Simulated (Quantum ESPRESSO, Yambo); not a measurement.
BaF2 (1T monolayer), treated twice.

The cell holds 3 atoms: 1 Ba and 2 F. Cell: a = 4.217 Å, b = 4.217 Å, c = 15.000 Å, α = 90.0°, β = 90.0°, γ = 120.0°. Vacuum lies along c.

```
Ba F
1.0
     4.21675    0.00000    0.00000
    -2.10837    3.65181    0.00000
     0.00000    0.00000   15.00000
Ba F
1 2
Direct
  0.00000 0.00000 0.50000
  0.33333 0.66667 0.56513
  0.66667 0.33333 0.43487
```

The structure was relaxed with PBE. The runs that relaxed it are not among those shown. Spin-orbit coupling is left out unless a run names it.

The first (Yambo, G0W0 on PBE, norm-conserving files, 6×6×1 mesh, 194 bands, screening to 142.9 eV, Godby-Needs plasmon pole) moved the gap on the mesh from 6.24 eV to 9.78 eV.

Question: What gap does the second give (Yambo, G0W0 on PBE with spin-orbit coupling, norm-conserving files, 6×6×1 mesh, 152 bands, screening to 88.4 eV, Godby-Needs plasmon pole)?

9.86 eV, that is +0.09 eV from the first. Spin-orbit coupling splits the edge states.

In the G0W0 run levels were corrected at 1 k point alone, so a gap called «on the mesh» is the least over those, and an edge elsewhere would be missed.

Measured cost of this study's runs, whether or not they are used above (BaF2, 3 atoms, cutoff 72 Ry), all on 4 MPI ranks of Arm Neoverse V2, shared host:

| program | run | level | k-mesh | bands | screening cutoff | frequencies | wall time |
| --- | --- | --- | --- | --- | --- | --- | --- |
| Quantum ESPRESSO's pw.x | SCF | PBE | 9×9×1 | – | – | – | 14 s |
| Quantum ESPRESSO's pw.x | states at fixed density | PBE | 6×6×1 | 194 | – | – | 55 s |
| Quantum ESPRESSO's pw.x | SCF | PBE, spin-orbit | 9×9×1 | – | – | – | 58 s |
| Quantum ESPRESSO's pw.x | states at fixed density | PBE, spin-orbit | 6×6×1 | 388 | – | – | 5.8 min |

Each time is that of one step. Some steps read the files of earlier runs, which need not all be listed here.

[Paths, hosts, dates, memory and timing lines, banners, echoed tables and standing remarks are left out of the program output.]

[Logs are printed without paths, hosts, clocks, repeated set-up lines and the standing remarks that a program may print on its own settings, such as how far it seeks lower states.]

[Runs of the session that timed out or met a known fault of the program may be left out.]

[Hosts, paths, dates, database ids (printed as entryN), source tags and the programs' standing remarks are cut or masked in the printed files.]

[This study's Quantum ESPRESSO runs used version 7.5.]
